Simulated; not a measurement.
# A thicker film of SrZrO3 (001), SrO faces from two thinner ones

In a field along its normal an insulating film takes a dipole p. Written as a length, p/(ε₀AE), it should grow by 1 − 1/ε for each ångström added.

How it was computed: unnamed code, plane waves with PAW datasets (the program's set soft_1), PBEsol; perovskite films relaxed at a bulk in-plane lattice constant near the measured one, then held in weak fields of both signs with a dipole correction (A is the cell's area, E the outer field).

```tsv
run	distance between the outer atoms (Å)	p/(ε₀AE) (Å)
2 units	8.305	8.645
3 units	12.449	11.846
5 units	20.738	?
```

Q: Estimate the withheld value from the rows shown.

Two rows fix a line: slope = (11.846 − 8.645) / (12.449 − 8.305) = 0.7724, intercept 2.2303. That slope means ε = 1/(1 − 0.7724) = 4.39. At 20.738 it gives 0.7724 × 20.738 + 2.2303 = 18.248 Å, beyond the rows fitted. Rounding of the rows alone allows about ±0.004 Å there; two rows can't show whether the line holds.

The run itself gives 18.327 Å: a miss of +0.079 Å, or 0.4 % of the value. The length is met to within 1 %, though ε is more sensitive than the length: the two thickest films give ε = 4.58.

Caveats: This is the electronic response alone. A unit is one step of the cut along the normal (a plane, a pair of planes or a cell), and the layers relax along it, away from their bulk spacing where the functional's lattice constant differs from the one held.

Measured cost of this study's runs, whether or not they are used above (PBEsol, k-mesh 6×6×1, cutoff 420 eV), all on 4 threads of Arm Neoverse V1, shared host:

| run | formula | atoms | runs | wall time |
| --- | --- | --- | --- | --- |
| relaxation of atoms | Sr3Zr2O7 | 12 | 3 | 37 to 65 s each |
| SCF | Sr3Zr2O7 | 12 | 2 | 13 s each |
| relaxation of atoms | Sr4Zr3O10 | 17 | 1 | 2.1 min |
| SCF | Sr4Zr3O10 | 17 | 2 | 24 s each |
| relaxation of atoms and DOS | Sr6Zr5O16 | 27 | 1 | 5.3 min |
| SCF | Sr6Zr5O16 | 27 | 2 | 61 to 62 s each |
| relaxation of atoms | Sr6Zr5O16 | 27 | 2 | 3.3 min each |

[Logs are printed without paths, hosts, clocks, repeated set-up lines and the standing remarks that a program may print on its own settings, such as how far it seeks lower states.]
